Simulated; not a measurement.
# Changing one interface of HfN/MoSe2/HfN

The clean HfN/MoSe2/HfN junction against two with a changed interface. Both electrodes are HfN rock salt(111); the barrier is MoSe2 2H layers (two layers in the relaxed core). In the first transport cell, after relaxation, the nearest pair of electrode and barrier is Hf–Se at 2.72 Å, at a slant, at the lower face and Hf–Se at 2.72 Å, at a slant, at the upper one. Added layers are forced onto the same net, whatever their own spacing. All share a net of side 3.3 Å, which strains the lower electrode by +3.0 % and the barrier by +0.0 %, against typed lattice constants near PBE's. The first steps treat the bulk electrodes alone.

Method: PBE+D3(BJ) DFT, plane waves, PAW files, in the first sound run; inputs show where later runs differ.

This is a report of a sequence of runs, with most program output left out.

## Step 1: The starting structure

Symmetry: R-3m, No. 166, trigonal system. The conventional cell has a = 3.300 Å, b = 3.300 Å, c = 7.680 Å, α = 90.00°, β = 90.00°, γ = 120.00°. Hf has 6 N at 2.30 Å nearest. Nearest to N lie 6 Hf at 2.30 Å. Farther neighbours and most contacts between anions are not listed.

## Step 2: The strained electrode

The electrode is held to the junction's net and relaxed along the normal; its spacing is used for the ideal lead layers.

Input file input.yaml:

```yaml
crystal:
  lattice:
    - [3.3, 0.0, 0.0]
    - [-1.65, 2.8578838325, 0.0]
    - [0.0, 0.0, 7.6802019633]
  atoms:
    - { symbol: Hf, position: [0.0, 0.0, 0.0] }
    - { symbol: "N", position: [0.3333333333, 0.6666666667, 0.1666666667] }
    - { symbol: Hf, position: [0.6666666667, 0.3333333333, 0.3333333333] }
    - { symbol: "N", position: [0.0, 0.0, 0.5] }
    - { symbol: Hf, position: [0.3333333333, 0.6666666667, 0.6666666667] }
    - { symbol: "N", position: [0.6666666667, 0.3333333333, 0.8333333333] }
kpoints:
  mp_grid: { grid: [12, 12, 4] }
scf:
  occupations: { method: fermi_dirac, width: 0.1 }
  max_iter: 150
hamiltonian:
  xc: pbe
  dispersion: d3bj
relax:
  f_tol: 0.01
  max_steps: 40
  cell: { fix: [a, b, angles] }
```

Run with:

```console
$ dft run input.yaml --threads 4 --pin off --max-ram 10240MiB --backend cpu --events-out ev --progress --plain --runs-dir out
```

The job ended after 21 s (4 threads of Arm Neoverse V2, shared host; peak memory 0.56 GiB).

This run has no spin polarisation although its electron count is odd.

The steps of the relaxation:

```tsv
step	energy less that of the first step (eV)	largest force component (eV/Å)	pressure (GPa)	volume (Å³)
1	0.0000	0.0000	-11.58	72.43
2	-0.0005	0.0000	-7.46	71.19
3	-0.0073	0.0000	-9.81	71.88
4	-0.0074	0.0000	-9.77	71.87
5*	-0.0059	0.0000	-9.80	71.87
6	-0.0060	0.0000	-9.77	71.86
7*	-0.0059	0.0000	-9.77	71.86
```

Relaxation steps marked * repeat the geometry before them on a plane-wave basis chosen anew for their cell, so energy and pressure can jump there. Relaxation step 2 was tried and not accepted.

Forces are held to the 36 operations that the run works with; a distortion that breaks them can't arise in this run.

```tsv
conventional cell, symmetrised	before	after	change
a (Å)	3.300	3.300	+0.0 %
b (Å)	3.300	3.300	+0.0 %
c (Å)	7.680	7.620	-0.8 %
volume (Å³/atom)	12.07	11.98	-0.8 %
```

The relaxed structure:

```xyz
6
Lattice="3.3000 0.0000 0.0000 -1.6500 2.8579 0.0000 0.0000 0.0000 7.6198" Properties=species:S:1:pos:R:3 pbc="T T T"
Hf    0.0000    0.0000    0.0000
N     0.0000    1.9053    1.2700
Hf    1.6500    0.9526    2.5399
N     0.0000    0.0000    3.8099
Hf    0.0000    1.9053    5.0799
N     1.6500    0.9526    6.3498
```

This step gave:

```
free energy  : -48328.1813 eV
Fermi energy : 22.96 eV
pressure     : -9.768 GPa
```

## Step 3: Relaxing the interfaces, 14 atoms

System of this step: HfN/MoSe2/HfN. The cell holds 14 atoms: 4 N, 4 Hf, 4 Se and 2 Mo. Its edges and angles: a = 3.300 Å, b = 3.300 Å, c = 39.320 Å, α = 90.0°, β = 90.0°, γ = 120.0°. Vacuum lies along c.

Tunnelling depends exponentially on distance, so the interfaces are relaxed first. A short slab in vacuum serves: only the barrier and the layers next to it are taken over, and later cells can add or drop layers in the barrier's middle. The dipole correction removes the field that unlike faces would set up across the vacuum. Dispersion is added because the sheets are held by van der Waals forces.

Input file input.yaml:

```yaml
crystal:
  lattice:
    - [3.3, 0.0, 0.0]
    - [-1.65, 2.8578838325, 0.0]
    - [0.0, 0.0, 39.3202019633]
  atoms:
    - { symbol: "N", position: [0.0, 0.0, 0.2034577546] }
    - { symbol: Hf, position: [0.33333333, 0.66666667, 0.2360118513] }
    - { symbol: "N", position: [0.66666667, 0.33333333, 0.2685659481] }
    - { symbol: Hf, position: [0.0, 0.0, 0.3011200449] }
    - { symbol: Se, position: [0.33333333, 0.66666667, 0.374873481] }
    - { symbol: Mo, position: [0.0, 0.0, 0.4173452872] }
    - { symbol: Se, position: [0.33333333, 0.66666667, 0.4598170935] }
    - { symbol: Se, position: [0.0, 0.0, 0.5401829065] }
    - { symbol: Mo, position: [0.33333333, 0.66666667, 0.5826547128] }
    - { symbol: Se, position: [0.0, 0.0, 0.625126519] }
    - { symbol: Hf, position: [0.33333333, 0.66666667, 0.6988799551] }
    - { symbol: "N", position: [0.66666667, 0.33333333, 0.7314340519] }
    - { symbol: Hf, position: [0.0, 0.0, 0.7639881487] }
    - { symbol: "N", position: [0.33333333, 0.66666667, 0.7965422454] }
kpoints:
  mp_grid: { grid: [8, 8, 1] }
scf:
  occupations: { method: fermi_dirac, width: 0.1 }
  max_iter: 150
hamiltonian:
  xc: pbe
  dispersion: d3bj
efield:
  axis: 3
  dipole_correction: true
relax:
  f_tol: 0.04
  max_steps: 60
output:
  forces: true
```

Run time: 2.2 min. Hardware: 4 threads; peak memory 1.4 GiB.

Relaxation path:

```tsv
step	energy less that of the first step (eV)	largest force component (eV/Å)
1	0.0000	5.6845
2	-2.8729	2.1076
3	-3.9152	0.7433
4	-4.6178	0.6206
5	-4.9969	0.5923
6	-4.9983	0.5906
7	-5.1164	0.0658
8	-5.1731	0.0844
9	-5.2079	0.0862
10	-5.2093	0.1334
11	-5.2112	0.0276
12	-5.2112	0.0282
```

The run keeps the 6 symmetry operations that it works with, so distortions that break them were not tested.

The atoms that moved most (Å):

```tsv
atom	dx	dy	dz	length
N14	0.000	0.000	-1.276	1.276
N1	0.000	0.000	1.276	1.276
N12	0.000	0.000	-1.076	1.076
N3	0.000	0.000	1.076	1.076
Hf11	0.000	0.000	-0.959	0.959
Hf4	0.000	0.000	0.959	0.959
Hf13	0.000	0.000	-0.719	0.719
Hf2	0.000	0.000	0.719	0.719
```

Final coordinates:

```cif
data_structure
_symmetry_space_group_name_H-M 'P 1'
_symmetry_Int_Tables_number 1
_cell_length_a 3.3000
_cell_length_b 3.3000
_cell_length_c 39.3202
_cell_angle_alpha 90.000
_cell_angle_beta 90.000
_cell_angle_gamma 120.000
_cell_volume 370.83
loop_
_atom_site_label
_atom_site_type_symbol
_atom_site_fract_x
_atom_site_fract_y
_atom_site_fract_z
_atom_site_occupancy
N1 N 0.00000 0.00000 0.23591 1
Hf2 Hf 0.33333 0.66667 0.25430 1
N3 N 0.66667 0.33333 0.29594 1
Hf4 Hf 0.00000 0.00000 0.32550 1
Se5 Se 0.33333 0.66667 0.37481 1
Mo6 Mo 0.00000 0.00000 0.42008 1
Se7 Se 0.33333 0.66667 0.46238 1
Se8 Se 0.00000 0.00000 0.53762 1
Mo9 Mo 0.33333 0.66667 0.57992 1
Se10 Se 0.00000 0.00000 0.62519 1
Hf11 Hf 0.33333 0.66667 0.67450 1
N12 N 0.66667 0.33333 0.70406 1
Hf13 Hf 0.00000 0.00000 0.74570 1
N14 N 0.33333 0.66667 0.76409 1
```

Numbers from this step:

| Quantity | Value |
| --- | --- |
| free energy | -96227.7140 eV |
| Fermi energy | 7.658 eV |
| work function, upper face | 5.759 eV |
| work function, lower face | 5.759 eV |
| dipole moment | -4.28e-6 e·Å |
| dipole field | -2.09e-6 V/Å |

The largest force component on a free atom ends at 0.028 eV/Å. The work functions of the outer faces are 5.76 and 5.76 eV.

## Step 4: The open system: T(E), inserted clean, atomic planes in the barrier 6

This step: PBE DFT, plane waves, PAW files; ballistic transmission by layer matching between semi-infinite leads.

System of this step: HfN/MoSe2/HfN. The cell holds 36 atoms: 16 Hf, 14 N, 4 Se and 2 Mo. Its edges and angles: a = 3.300 Å, b = 3.300 Å, c = 63.067 Å, α = 90.0°, β = 90.0°, γ = 120.0°. Regions: left electrode, 15 atoms (8 Hf and 7 N); barrier, 6 atoms (4 Se and 2 Mo); right electrode, 15 atoms (8 Hf and 7 N). Vacuum lies along c.

The relaxed core is set between ideal electrode layers (this cell holds 6 atomic planes between the electrodes; where that differs from the relaxed slab, whole periods were copied in or cut out without a new relaxation), which the solver continues as semi-infinite leads. A wide energy window on a coarse mesh (12×12) shows where the Fermi level lies against the barrier's bands; the projected density of states shows how far the metals' states reach in.

Input file input.yaml:

```yaml
crystal:
  lattice:
    - [3.3, 0.0, 0.0]
    - [-1.65, 2.8578838325, 0.0]
    - [0.0, 0.0, 63.0666874488]
  atoms:
    - { symbol: Hf, position: [0.33333333, 0.66666667, 0.1109936209] }
    - { symbol: "N", position: [0.66666667, 0.33333333, 0.1311304905] }
    - { symbol: Hf, position: [0.0, 0.0, 0.15126736] }
    - { symbol: "N", position: [0.33333333, 0.66666667, 0.1714042296] }
    - { symbol: Hf, position: [0.66666667, 0.33333333, 0.1915410992] }
    - { symbol: "N", position: [0.0, 0.0, 0.2116779687] }
    - { symbol: Hf, position: [0.33333333, 0.66666667, 0.2318148383] }
    - { symbol: "N", position: [0.66666667, 0.33333333, 0.2519517078] }
    - { symbol: Hf, position: [0.0, 0.0, 0.2720885774] }
    - { symbol: "N", position: [0.33333333, 0.66666667, 0.2922254469] }
    - { symbol: Hf, position: [0.66666667, 0.33333333, 0.3123623165] }
    - { symbol: "N", position: [0.0, 0.0, 0.332499186] }
    - { symbol: Hf, position: [0.33333333, 0.66666667, 0.3526360556] }
    - { symbol: "N", position: [0.66666667, 0.33333333, 0.3727729252] }
    - { symbol: Hf, position: [0.0, 0.0, 0.3912041292] }
    - { symbol: Se, position: [0.33333333, 0.66666667, 0.4219494199] }
    - { symbol: Mo, position: [0.0, 0.0, 0.4501750716] }
    - { symbol: Se, position: [0.33333333, 0.66666667, 0.4765480029] }
    - { symbol: Se, position: [0.0, 0.0, 0.523452042] }
    - { symbol: Mo, position: [0.33333333, 0.66666667, 0.5498249804] }
    - { symbol: Se, position: [0.0, 0.0, 0.5780506125] }
    - { symbol: Hf, position: [0.33333333, 0.66666667, 0.6087958528] }
    - { symbol: "N", position: [0.66666667, 0.33333333, 0.6272270748] }
    - { symbol: Hf, position: [0.0, 0.0, 0.6473639444] }
    - { symbol: "N", position: [0.33333333, 0.66666667, 0.667500814] }
    - { symbol: Hf, position: [0.66666667, 0.33333333, 0.6876376835] }
    - { symbol: "N", position: [0.0, 0.0, 0.7077745531] }
    - { symbol: Hf, position: [0.33333333, 0.66666667, 0.7279114226] }
    - { symbol: "N", position: [0.66666667, 0.33333333, 0.7480482922] }
    - { symbol: Hf, position: [0.0, 0.0, 0.7681851617] }
    - { symbol: "N", position: [0.33333333, 0.66666667, 0.7883220313] }
    - { symbol: Hf, position: [0.66666667, 0.33333333, 0.8084589008] }
    - { symbol: "N", position: [0.0, 0.0, 0.8285957704] }
    - { symbol: Hf, position: [0.33333333, 0.66666667, 0.84873264] }
    - { symbol: "N", position: [0.66666667, 0.33333333, 0.8688695095] }
    - { symbol: Hf, position: [0.0, 0.0, 0.8890063791] }
kpoints:
  mp_grid: { grid: [12, 12, 1] }
scf:
  occupations: { method: fermi_dirac, width: 0.1 }
  max_iter: 150
hamiltonian:
  xc: pbe
output:
  transmission:
    kmesh: [12, 12]
    e_range: [-4, 2]
    de: 0.1
    leads: [[6, 8], [28, 30]]
  dos: { projected: true, e_range: [-6, 5], de: 0.05 }
  write_potential: true
  write_density: true
  volumetric_format: npy
```

Elapsed: 4.1 min, on 4 threads; peak memory 6.7 GiB; 16 min of CPU time.

This step gave:

- free energy: -288752.9598 eV
- Fermi energy: 16.48 eV
- level to which the leads are filled: 0 eV from the Fermi level
- transmission at the Fermi level (a spin, zone mean): 0.1829
- channels of the lower lead: 1.326
- channels of the upper lead: 1.326
- potential step in the lower lead: 45 meV
- potential step in the upper lead: 18.4 meV

One spin. Transmission, zone mean against energy, zero at the Fermi level:

```tsv
energy (eV)	transmission, zone mean
-4.00	0.150
-3.80	0.0745
-3.70	0.0877
-3.50	0.0468
-3.40	0.0476
-3.20	0.0248
-3.00	0.00234
-2.90	0.00122
-2.80	0.0633
-2.70	0.0416
-2.50	0.00570
-2.40	0.00824
-2.20	0.0240
-2.10	0.213
-1.90	0.101
-1.70	0.0878
-1.60	0.0720
-1.40	0.00984
-1.20	9.7e-4
-1.10	0.0124
-0.90	0.0149
-0.80	0.0166
-0.60	0.0531
-0.40	0.0552
-0.30	0.124
-0.10	0.210
0.00	0.183
0.10	0.255
0.20	0.186
0.40	0.167
0.50	0.319
0.60	0.322
0.70	0.259
0.90	0.299
1.00	0.187
1.20	0.286
1.40	0.318
1.50	0.318
1.70	0.394
1.80	0.548
2.00	0.702
```

One spin. Table of open channels, zone mean by energy, zero at the Fermi level:

```tsv
energy (eV)	lower lead	upper lead
-4.00	0.938	0.938
-3.70	0.5	0.5
-3.40	0.208	0.208
-3.10	0.125	0.125
-2.90	0.111	0.111
-2.60	0.271	0.271
-2.30	0.312	0.312
-2.00	0.438	0.438
-1.70	0.521	0.521
-1.40	0.729	0.729
-1.10	0.812	0.812
-0.90	0.896	0.979
-0.60	1.12	1.12
-0.30	1.33	1.33
0.00	1.33	1.33
0.30	1.42	1.42
0.60	1.71	1.71
0.90	1.71	1.71
1.10	1.71	1.71
1.40	1.71	1.71
1.70	1.72	1.72
2.00	1.98	1.98
```

Transmission over k1 and k2. At 0.0000 eV from the Fermi level.

Ten even steps from '0' (0.000) to '9' (0.882):
```
003333000110
130040031101
130944903111
134400044310
030400004030
000900000900
003040000403
101344000443
111130944903
110113004003
001100033330
001110001110
```
Columns: k1 (b1) from -0.5 to 0.417; rows upwards: k2 (b2) from -0.5 to 0.417.

Open channels of the lower lead over k1 and k2. At 0.0000 eV from the Fermi level.

Values, 12 rows by 12 columns:
```
1.00 1.00 1.00 2.00 2.00 1.00 1.00 1.00 1.00 1.00 1.00 1.00
1.00 1.00 1.00 1.00 2.00 1.00 1.00 1.00 1.00 1.00 0.00 1.00
2.00 2.00 1.00 1.00 2.00 2.00 1.00 1.00 2.00 2.00 1.00 1.00
1.00 2.00 2.00 2.00 1.00 2.00 1.00 2.00 2.00 2.00 1.00 1.00
1.00 1.00 1.00 2.00 2.00 2.00 2.00 2.00 2.00 1.00 1.00 1.00
1.00 1.00 1.00 1.00 1.00 2.00 2.00 2.00 1.00 1.00 1.00 1.00
1.00 1.00 1.00 1.00 2.00 2.00 2.00 2.00 2.00 2.00 1.00 1.00
1.00 1.00 1.00 2.00 2.00 2.00 1.00 2.00 1.00 2.00 2.00 2.00
2.00 1.00 1.00 2.00 2.00 1.00 1.00 2.00 2.00 1.00 1.00 2.00
1.00 1.00 0.00 1.00 1.00 1.00 1.00 1.00 2.00 1.00 1.00 1.00
1.00 1.00 1.00 1.00 1.00 1.00 1.00 1.00 2.00 2.00 1.00 1.00
1.00 1.00 1.00 2.00 1.00 1.00 1.00 1.00 1.00 2.00 1.00 1.00
```
Columns: k1 (b1) from -0.5 to 0.417; rows upwards: k2 (b2) from -0.5 to 0.417.

Projected DOS an atom over height of the atomic layer and energy from the Fermi level. Layers: Hf N Hf N Hf N Hf N Hf N Hf N Hf N Hf Se Mo Se Se Mo Se Hf N Hf N Hf N Hf N Hf N Hf N Hf N Hf; projections on atoms miss part of the total, and the computed bands can run out at the top of the range; a column is the mean of 3 neighbouring layers, the last of those left over.

Ten even steps from '_' (0.03 states/eV) to '@' (1.78 states/eV), each cell a mean:
```
--::==::==____==::==::--
----++--==____==--++----
++--++--++____++--++--++
**--++--++....++--++--**
++--++--++....++--++--++
--::--::--::::--::--::--
==..::..--++++--..::..==
--..::..::====::..::..--
::..::..::++++::..::..::
--......::====::......--
--......::::::::......--
--__..__..____..__..__--
::__..__..____..__..__::
..______..====..______..
__________::::__________
__________----__________
__________====__________
__..__..__++++__..__..__
..--::--..====..--::--..
====--++::----::++--====
##@@%%@@##----##@@%%@@##
==**==****====****==**==
```
Columns: height of the atomic layer (Å) from 8.27 to 54.8 (not evenly spaced); rows upwards: energy from the Fermi level (eV) from -6 to 5.

At the Fermi level the transmission is 0.18, as a zone mean for one spin on this coarse mesh. At the Fermi level the layers of this cell's barrier hold from 0.21 to 1.9 states an eV and atom: none is empty there, through tails of the electrodes' states or through bands of its own. In the worse lead the potential repeats within 45 meV, which the program flags as too much for a lead, so G carries that doubt.

## Step 5: Conductance on a fine mesh, inserted clean, atomic planes in the barrier 6

The conductance needs T(E) within ten thermal energies of the Fermi level, on steps under 1.5 kT, and a finer mesh (30×30), since the current can rest on few wavevectors.

Changes to input.yaml since step 4:

```diff
@@ -51,9 +51,5 @@
   transmission:
-    kmesh: [12, 12]
-    e_range: [-4, 2]
-    de: 0.1
+    kmesh: [30, 30]
+    e_range: [-0.26, 0.27]
+    de: 0.0375
     leads: [[6, 8], [28, 30]]
-  dos: { projected: true, e_range: [-6, 5], de: 0.05 }
-  write_potential: true
-  write_density: true
-  volumetric_format: npy
```

It took 4.4 min on 4 threads; peak memory 5.5 GiB.

Numbers from this step:

One spin. The transmission, zone mean by energy, zero at the Fermi level:

```tsv
energy (eV)	transmission, zone mean
-0.260	0.140
-0.223	0.164
-0.185	0.180
-0.147	0.188
-0.110	0.198
-0.072	0.212
-0.035	0.222
0.003	0.220
0.040	0.230
0.077	0.220
0.115	0.205
0.152	0.205
0.190	0.193
0.228	0.199
0.265	0.215
```

One spin. Table of open channels, zone mean by energy, zero at the Fermi level:

```tsv
energy (eV)	lower lead	upper lead
-0.260	1.26	1.26
-0.223	1.29	1.29
-0.185	1.31	1.31
-0.147	1.33	1.35
-0.110	1.34	1.34
-0.072	1.37	1.37
-0.035	1.39	1.39
0.003	1.38	1.38
0.040	1.39	1.39
0.077	1.39	1.39
0.115	1.41	1.41
0.152	1.45	1.45
0.190	1.45	1.45
0.228	1.45	1.45
0.265	1.45	1.47
```

Transmission over k1 and k2. At 0.0025 eV from the Fermi level.

Ten even steps from '_' (0.000) to '@' (0.995), each cell a mean:
```
__________::__::::::__::__________________++....__**________
__________::==..----::..++..________________--......::______
__________..@@__::----::..##..____________..--++....**--____
....::==----@@::..------::..%%----====::..==::....__....::++
__....--====##%%__--====--::::@@##==--..............==....__
..::----::....::++**========**++::....::----::..__------::..
__..::----------##::::::..::::..**--------==--::__++______==
__......------==++--____________..======----::....::________
____::**::..::--++--________________::====::..__##--________
______..++++--::**--__________________::==++__--@@..________
__________--%%##**::____________________..--==%%@@__________
__________..@@==__**--..__________________--##..==##--______
__________::%%__..::====..________________--++--....==++..__
__________::::..::--======--______________--++==----::::....
..::______--__::----------==++............::**----------::__
__--::::::==__..::----::::..--==**========++**....::------::
..__....**........::::....::++@@::--======--..%%++::..::::..
__--......__......::__..********##__::------..--@@****++::..
__::..::++__..++--::____..______--##__::----::__@@______..__
________--......--________________::**..------..**::________
__________++__..::--________________......::--::__--________
__________--__........__________________..__....__..________
```
Columns: k1 (b1) from -0.5 to 0.467; rows upwards: k2 (b2) from -0.5 to 0.467.

G = 1.8e14 S/m² (1/G = 0.00547 Ω µm²). The largest error estimate is 60 %, from the leads' potential steps. In the worse lead the potential repeats within 45 meV, which the program flags as too much for a lead, so G carries that doubt. By hand, Landauer's formula with T at one energy: G = (e²/h) ΣT / A = 3.874e-5 S × 0.439 / 9.431 Å² = 1.8e14 S/m², with T summed over both spins. The printed value averages T over the Fermi window and is 1.0 times this.

(Part 1 of 3 ends here.)

[Logs are printed without paths, hosts, clocks, repeated set-up lines and the standing remarks that a program may print on its own settings, such as how far it seeks lower states.]

[Hosts, paths, dates, database ids (printed as entryN), source tags and the programs' standing remarks are cut or masked in the printed files.]
